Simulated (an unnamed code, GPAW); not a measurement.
# A 13-layer slab of Hf(0001): converging a work function, part 2 of 3

Aim: the settings at which the work function of a 13-layer slab of Hf(0001) stops moving.

GPAW 26.7.0 and the unnamed code; unnamed-code plane waves; slab in vacuum with a dipole correction, relaxation (the session's first sound run).

So far, upper work function (eV): step 2 (relaxation) 4.33.

## Step 3: Plane waves, PBE

With the geometry fixed, the planar mean of the potential gives the vacuum level on each side.

This step: GPAW, PAW setups; slab in vacuum (GPAW 26.7.0).

Input file run.py:

```python
import json
import numpy as np
from ase import Atoms
from gpaw import GPAW, PW

slab = Atoms(
    ['Hf', 'Hf', 'Hf', 'Hf', 'Hf', 'Hf', 'Hf', 'Hf', 'Hf', 'Hf', 'Hf', 'Hf', 'Hf'],
    positions=[
        [0.00000, 0.00000, 9.00000],
        [3.20000, 1.84752, 11.53120],
        [0.00000, 0.00000, 14.06240],
        [3.20000, 1.84752, 16.59360],
        [0.00000, 0.00000, 19.12480],
        [3.20000, 1.84752, 21.65600],
        [0.00000, 0.00000, 24.19564],
        [3.20000, 1.84752, 26.73434],
        [0.00000, 0.00000, 29.27091],
        [3.20000, 1.84752, 31.81828],
        [0.00000, -0.00000, 34.33269],
        [3.20000, 1.84752, 36.94622],
        [-0.00000, -0.00000, 39.32543]],
    cell=[[3.2, 0.0, 0.0], [1.6, 2.77128, 0.0], [0.0, 0.0, 48.3744]],
    pbc=[True, True, False])

slab.calc = GPAW(mode=PW(400), xc='PBE', kpts={'size': (11, 11, 1), 'gamma': True},
                 occupations={'name': 'fermi-dirac', 'width': 0.1}, nbands='160%',
                 convergence={'density': 1e-05}, maxiter=200,
                 poissonsolver={'dipolelayer': 'xy'},
                 symmetry={'tolerance': 1e-3}, txt='slab.txt')
result = {}
energy = slab.get_potential_energy()
fermi = slab.calc.get_fermi_level()
v = slab.calc.get_electrostatic_potential().mean((0, 1)) - fermi
n = slab.calc.get_pseudo_density().mean((0, 1))
L = slab.cell[2, 2]
z = np.arange(len(v)) * L / len(v)
low, high = slab.positions[:, 2].min(), slab.positions[:, 2].max()
below, above = np.interp([low - 6.8, high + 6.8], z, v)
slopes = [np.interp(x, z, np.gradient(v, z)) for x in (low - 6.8, high + 6.8)]
eps = np.array([[slab.calc.get_eigenvalues(k, s) for k in range(len(slab.calc.get_ibz_k_points()))]
                for s in range(slab.calc.get_number_of_spins())]) - fermi
top, bottom = eps[eps < 0].max(), eps[eps > 0].min()
dipole = slab.get_dipole_moment()[2]
print(f'energy {energy:.4f} eV, Fermi level {fermi:.4f} eV, dipole {dipole:.5f} e A')
print(f'potential 6.8 A off the faces, from the Fermi level: lower {below:.4f} eV, upper {above:.4f} eV')
print(f'slope of the potential there: lower {slopes[0]:.5f}, upper {slopes[1]:.5f} eV/A')
print(f'nearest levels on the mesh: {top:.4f} and {bottom:.4f} eV')
print('magnetic moment', round(slab.get_magnetic_moment(), 3))
result.update(energy=energy, fermi=fermi, dipole=dipole, below=below, above=above, slopes=slopes, edges=[top, bottom],
              z=z.tolist(), v=v.tolist(), n=n.tolist(), positions=slab.positions.tolist(),
              forces=slab.get_forces(apply_constraint=False).tolist(), moments=slab.get_magnetic_moments().tolist())
json.dump(result, open('result.json', 'w'))
```

The run is started by

```bash
> OMP_NUM_THREADS=1 OPENBLAS_NUM_THREADS=1 python run.py
```

Log:

```text
energy -95.6864 eV, Fermi level 5.4129 eV, dipole -0.00125 e A
potential 6.8 A off the faces, from the Fermi level: lower 4.3639 eV, upper 4.3364 eV
slope of the potential there: lower 0.00002, upper -0.00003 eV/A
nearest levels on the mesh: -0.0085 and 0.0029 eV
magnetic moment 0.0
```

Hardware: 1 thread of Arm Neoverse V1, shared host.

This step gave:

```yaml
dipole_along_the_normal: -0.001252 e·Å
levels_nearest_the_fermi_level_on_the_mesh: -0.008463, 0.002904 eV from the Fermi level
upper_work_function: 4.336 eV
lower_work_function: 4.364 eV
```

The electrostatic potential energy of an electron (without an applied field's), less the Fermi level, planar mean oscillates, so the rows of the table below give means over windows of 2.59 Å about each position, cut where the curve ends. Its maxima inside the range that stand out by 2 % of the span (Å: eV): 10.4: -0.577, 12.7: -0.713, 15.3: -0.702, 17.9: -0.749, 20.3: -0.818, 22.9: -0.648, 25.5: -0.637, 28.0: -0.667, 30.6: -0.580, 33.0: -0.806, 35.6: -0.216, 38.1: -1.42. Its minima: 9.1: -22.5, 11.4: -22.2, 14.0: -22.6, 16.6: -22.6, 19.2: -22.1, 21.6: -22.4, 24.2: -22.7, 26.8: -22.6, 29.3: -22.7, 31.9: -22.6, 34.3: -22.6, 36.9: -22.6, 39.4: -22.4.

Electrostatic potential energy of an electron (without an applied field's), less the Fermi level, planar mean against z; means over each step:

```csv
z (Å),"electrostatic potential energy of an electron (without an applied field's), less the Fermi level, planar mean (eV)"
1.29,4.36
3.88,4.36
6.47,3.63
9.06,-9.73
11.65,-9.64
14.24,-9.69
16.84,-9.75
19.42,-9.75
22.02,-9.75
24.60,-9.76
27.20,-9.78
29.78,-9.77
32.38,-9.86
34.97,-9.53
37.55,-10.5
40.14,-7.47
42.73,4.23
45.33,4.34
47.91,4.34
```

The pseudo valence density, planar mean oscillates, so the rows of the table below give means over windows of 2.59 Å about each position, cut where the curve ends. Its maxima inside the range that stand out by 2 % of the span (Å: e/Å³): 9.1: 1.16, 11.4: 1.14, 14.0: 1.18, 16.6: 1.17, 19.2: 1.14, 21.6: 1.16, 24.2: 1.18, 26.8: 1.17, 29.4: 1.14, 31.7: 1.16, 34.3: 1.18, 36.9: 1.18, 39.3: 1.18. Its minima: 10.4: 0.196, 12.7: 0.190, 15.3: 0.188, 17.9: 0.191, 20.3: 0.192, 22.9: 0.188, 25.5: 0.188, 28.1: 0.190, 30.4: 0.189, 33.0: 0.192, 35.6: 0.174, 38.2: 0.227.

The pseudo valence density, planar mean by z; means over each step:

```
z (Å)  pseudo valence density, planar mean (e/Å³)
 3.88                                      6.8e-5
 6.47                                      0.0171
 9.06                                       0.512
11.65                                       0.527
14.24                                       0.527
16.84                                       0.527
19.42                                       0.528
22.02                                       0.527
24.60                                       0.528
27.20                                       0.528
29.78                                       0.528
32.38                                       0.533
34.97                                       0.520
37.55                                       0.561
40.14                                       0.426
42.73                                     0.00294
45.33                                      9.1e-6
```

Force by atom:

| atom | x (eV/Å) | y (eV/Å) | z (eV/Å) | size |
| --- | --- | --- | --- | --- |
| Hf1 | 0.000 | 0.000 | 0.546 | 0.546 |
| Hf2 | 0.000 | 0.000 | -0.707 | 0.707 |
| Hf3 | 0.000 | 0.000 | 0.128 | 0.128 |
| Hf4 | 0.000 | 0.000 | -0.009 | 0.009 |
| Hf5 | 0.000 | 0.000 | 0.003 | 0.003 |
| Hf6 | 0.000 | 0.000 | 0.030 | 0.030 |
| Hf7 | 0.000 | 0.000 | -0.001 | 0.001 |
| Hf8 | 0.000 | 0.000 | 0.000 | 0.000 |
| Hf9 | 0.000 | 0.000 | -0.001 | 0.001 |
| Hf10 | 0.000 | 0.000 | 0.002 | 0.002 |
| Hf11 | 0.000 | 0.000 | 0.004 | 0.004 |
| Hf12 | 0.000 | 0.000 | -0.015 | 0.015 |
| Hf13 | 0.000 | 0.000 | 0.026 | 0.026 |

The potential is flat to 3.4e-5 eV/Å where it is read, so the vacuum is wide enough. The geometry is the other program's minimum; here the largest force on a free atom is 0.026 eV/Å.

## Step 4: Cutoff 200

The cutoff limits how sharply the smooth valence waves can vary, which tells mostly near the atoms.

run.py: that of step 3 with these lines changed.

```diff
@@ -24,3 +24,3 @@
 
-slab.calc = GPAW(mode=PW(400), xc='PBE', kpts={'size': (11, 11, 1), 'gamma': True},
+slab.calc = GPAW(mode=PW(200), xc='PBE', kpts={'size': (11, 11, 1), 'gamma': True},
                  occupations={'name': 'fermi-dirac', 'width': 0.1}, nbands='160%',
```

Log:

```text
energy -89.0779 eV, Fermi level 5.4349 eV, dipole -0.00117 e A
potential 6.8 A off the faces, from the Fermi level: lower 4.3689 eV, upper 4.3412 eV
slope of the potential there: lower -0.00058, upper 0.00083 eV/A
nearest levels on the mesh: -0.0094 and 0.0013 eV
magnetic moment 0.0
```

Hardware: 1 thread.

The run finished. A setting was moved off its sound value on purpose, so it serves as a test and not as the result.

The fault put into the input: a cutoff under that of the base run: the energy of the cell lies 6.6 eV from the base value (ecut = 200).

Side by side:

```
                quantity  this run  sound run  difference
upper work function (eV)    4.3412     4.3364     0.00478
lower work function (eV)    4.3689     4.3639     0.00500
```

## Step 5: Cutoff 300

The cutoff limits how sharply the smooth valence waves can vary, which tells mostly near the atoms.

run.py: that of step 4 with these lines changed.

```diff
@@ -24,3 +24,3 @@
 
-slab.calc = GPAW(mode=PW(200), xc='PBE', kpts={'size': (11, 11, 1), 'gamma': True},
+slab.calc = GPAW(mode=PW(300), xc='PBE', kpts={'size': (11, 11, 1), 'gamma': True},
                  occupations={'name': 'fermi-dirac', 'width': 0.1}, nbands='160%',
```

Log:

```text
energy -94.9380 eV, Fermi level 5.4168 eV, dipole -0.00121 e A
potential 6.8 A off the faces, from the Fermi level: lower 4.3668 eV, upper 4.3389 eV
slope of the potential there: lower -0.00007, upper 0.00008 eV/A
nearest levels on the mesh: -0.0086 and 0.0031 eV
magnetic moment 0.0
```

The run finished. A setting was moved off its sound value on purpose, so it serves as a test and not as the result.

The fault put into the input: a cutoff under that of the base run: the energy of the cell lies 0.75 eV from the base value (ecut = 300).

The two runs compared:

```csv
quantity,this run,sound run,difference
upper work function (eV),4.3389,4.3364,0.00248
lower work function (eV),4.3668,4.3639,0.00297
```

## Step 6: Cutoff 700: ecut = 700

The cutoff limits how sharply the smooth valence waves can vary, which tells mostly near the atoms.

run.py: that of step 5 with these lines changed.

```diff
@@ -24,3 +24,3 @@
 
-slab.calc = GPAW(mode=PW(300), xc='PBE', kpts={'size': (11, 11, 1), 'gamma': True},
+slab.calc = GPAW(mode=PW(700), xc='PBE', kpts={'size': (11, 11, 1), 'gamma': True},
                  occupations={'name': 'fermi-dirac', 'width': 0.1}, nbands='160%',
```

Log:

```text
energy -95.7240 eV, Fermi level 5.4129 eV, dipole -0.00106 e A
potential 6.8 A off the faces, from the Fermi level: lower 4.3652 eV, upper 4.3337 eV
slope of the potential there: lower -0.00002, upper 0.00003 eV/A
nearest levels on the mesh: -0.0079 and 0.0030 eV
magnetic moment 0.0
```

Numbers from this step:

| Item | Value |
| --- | --- |
| dipole along the normal | -0.001055 e·Å |
| levels nearest the Fermi level on the mesh | -0.007924, 0.002965 eV from the Fermi level |
| upper work function | 4.334 eV |
| lower work function | 4.365 eV |

The electrostatic potential energy of an electron (without an applied field's), less the Fermi level, planar mean oscillates, so the rows of the table below give means over windows of 2.58 Å about each position, cut where the curve ends. Its maxima inside the range that stand out by 2 % of the span (Å: eV): 10.3: -0.455, 12.7: -0.717, 15.3: -0.701, 17.9: -0.701, 20.3: -0.768, 22.9: -0.640, 25.4: -0.710, 28.0: -0.656, 30.6: -0.580, 33.1: -0.852, 35.7: -0.316, 38.1: -1.42. Its minima: 9.0: -22.8, 11.6: -22.3, 14.0: -22.5, 16.6: -22.7, 19.2: -22.4, 21.6: -22.5, 24.3: -22.4, 26.7: -22.5, 29.3: -22.7, 31.8: -22.6, 34.3: -22.3, 37.0: -22.4, 39.3: -22.5.

Table of electrostatic potential energy of an electron (without an applied field's), less the Fermi level, planar mean by z; means over each step:

```
z (Å)  electrostatic potential energy of an electron (without an applied field's), less the Fermi level, planar mean (eV)
 1.29                                                                                                                4.36
 3.87                                                                                                                4.36
 6.45                                                                                                                3.67
 9.03                                                                                                               -9.75
11.61                                                                                                               -9.66
14.19                                                                                                               -9.71
16.77                                                                                                               -9.75
19.35                                                                                                               -9.75
21.93                                                                                                               -9.75
24.51                                                                                                               -9.74
27.09                                                                                                               -9.77
29.67                                                                                                               -9.76
32.25                                                                                                               -9.86
34.83                                                                                                               -9.58
37.41                                                                                                               -10.2
39.99                                                                                                               -8.32
42.57                                                                                                                4.18
45.15                                                                                                                4.33
47.73                                                                                                                4.33
```

The pseudo valence density, planar mean oscillates, so the rows of the table below give means over windows of 2.58 Å about each position, cut where the curve ends. Its maxima inside the range that stand out by 2 % of the span (Å: e/Å³): 9.0: 1.18, 11.6: 1.15, 14.0: 1.18, 16.6: 1.18, 19.2: 1.16, 21.6: 1.17, 24.2: 1.18, 26.8: 1.17, 29.3: 1.15, 31.8: 1.17, 34.3: 1.18, 36.9: 1.18, 39.3: 1.18. Its minima: 10.3: 0.193, 12.7: 0.190, 15.3: 0.188, 17.9: 0.190, 20.3: 0.191, 22.9: 0.188, 25.5: 0.188, 28.1: 0.189, 30.5: 0.188, 33.1: 0.192, 35.6: 0.174, 38.1: 0.226.

Pseudo valence density, planar mean against z; means over each step:

z (Å), pseudo valence density, planar mean (e/Å³) and a bar:
```
     3.87       0.00 
     6.45       0.02 #
     9.03       0.51 ############################
    11.61       0.53 #############################
    14.19       0.53 #############################
    16.77       0.53 #############################
    19.35       0.53 #############################
    21.93       0.53 #############################
    24.51       0.53 #############################
    27.09       0.53 #############################
    29.67       0.53 #############################
    32.25       0.53 #############################
    34.83       0.52 #############################
    37.41       0.55 ##############################
    39.99       0.46 #########################
    42.57       0.00 
    45.15       0.00
```

Force by atom:

```
atom  x (eV/Å)  y (eV/Å)  z (eV/Å)   size
 Hf1     0.000     0.000     0.541  0.541
 Hf2     0.000     0.000    -0.706  0.706
 Hf3     0.000     0.000     0.128  0.128
 Hf4     0.000     0.000    -0.009  0.009
 Hf5     0.000     0.000     0.003  0.003
 Hf6     0.000     0.000     0.029  0.029
 Hf7     0.000     0.000    -0.002  0.002
 Hf8     0.000     0.000    -0.002  0.002
 Hf9     0.000     0.000    -0.003  0.003
Hf10     0.000     0.000    -0.001  0.001
Hf11     0.000     0.000     0.000  0.000
Hf12     0.000     0.000    -0.015  0.015
Hf13     0.000     0.000     0.009  0.009
```

The upper face's work function is 4.334 eV, against 4.336 eV in the first plane-wave PBE run at this geometry.

## Step 7: K mesh 4×4

The mesh in the plane samples the bands: a metal's Fermi level needs it dense, and band edges must lie on it.

run.py: that of step 6 with these lines changed.

```diff
@@ -24,3 +24,3 @@
 
-slab.calc = GPAW(mode=PW(700), xc='PBE', kpts={'size': (11, 11, 1), 'gamma': True},
+slab.calc = GPAW(mode=PW(400), xc='PBE', kpts={'size': (4, 4, 1), 'gamma': True},
                  occupations={'name': 'fermi-dirac', 'width': 0.1}, nbands='160%',
```

Log:

```text
energy -95.7155 eV, Fermi level 5.3563 eV, dipole -0.00323 e A
potential 6.8 A off the faces, from the Fermi level: lower 4.3227 eV, upper 4.3357 eV
slope of the potential there: lower 0.00004, upper -0.00002 eV/A
nearest levels on the mesh: -0.0113 and 0.0183 eV
magnetic moment 0.0
```

The run finished with changed settings (kpts = [4, 4]); it serves as a test.

The two runs compared:

```
                     quantity    this run   sound run  difference
dipole along the normal (e·Å)  -0.0032327  -0.0012515    -0.00198
     upper work function (eV)      4.3357      4.3364     -7.6e-4
     lower work function (eV)      4.3227      4.3639     -0.0412
```

The two runs differ clearly in the lower work function: 4.32 eV against 4.36 eV.

## Step 8: K mesh 7×7

The mesh in the plane samples the bands: a metal's Fermi level needs it dense, and band edges must lie on it.

run.py: that of step 7 with these lines changed.

```diff
@@ -24,3 +24,3 @@
 
-slab.calc = GPAW(mode=PW(400), xc='PBE', kpts={'size': (4, 4, 1), 'gamma': True},
+slab.calc = GPAW(mode=PW(400), xc='PBE', kpts={'size': (7, 7, 1), 'gamma': True},
                  occupations={'name': 'fermi-dirac', 'width': 0.1}, nbands='160%',
```

Log:

```text
energy -95.6722 eV, Fermi level 5.4116 eV, dipole -0.00223 e A
potential 6.8 A off the faces, from the Fermi level: lower 4.3685 eV, upper 4.3610 eV
slope of the potential there: lower 0.00006, upper -0.00005 eV/A
nearest levels on the mesh: -0.0047 and 0.0163 eV
magnetic moment 0.0
```

The run finished with changed settings (kpts = [7, 7]); it serves as a test.

Side by side:

```
                quantity  this run  sound run  difference
upper work function (eV)    4.3610     4.3364      0.0246
lower work function (eV)    4.3685     4.3639     0.00463
```

## Step 9: K mesh 16×16: kpts = [16, 16]

The mesh in the plane samples the bands: a metal's Fermi level needs it dense, and band edges must lie on it.

run.py: that of step 8 with these lines changed.

```diff
@@ -24,3 +24,3 @@
 
-slab.calc = GPAW(mode=PW(400), xc='PBE', kpts={'size': (7, 7, 1), 'gamma': True},
+slab.calc = GPAW(mode=PW(400), xc='PBE', kpts={'size': (16, 16, 1), 'gamma': True},
                  occupations={'name': 'fermi-dirac', 'width': 0.1}, nbands='160%',
```

Log:

```text
energy -95.6799 eV, Fermi level 5.4124 eV, dipole -0.00131 e A
potential 6.8 A off the faces, from the Fermi level: lower 4.3638 eV, upper 4.3376 eV
slope of the potential there: lower 0.00003, upper -0.00005 eV/A
nearest levels on the mesh: -0.0013 and 0.0085 eV
magnetic moment 0.0
```

Numbers from this step:

```
dipole along the normal                    : -0.001312 e·Å
levels nearest the Fermi level on the mesh : -0.001257, 0.008495 eV from the Fermi level
upper work function                        : 4.338 eV
lower work function                        : 4.364 eV
```

The upper face's work function is 4.338 eV, against 4.336 eV in the first plane-wave PBE run at this geometry.

(Continued in part 3 of 3.)

[Logs are printed without paths, hosts, clocks, repeated set-up lines and the standing remarks that a program may print on its own settings, such as how far it seeks lower states.]

[Hosts, paths, dates, database ids (printed as entryN), source tags and the programs' standing remarks are cut or masked in the printed files.]
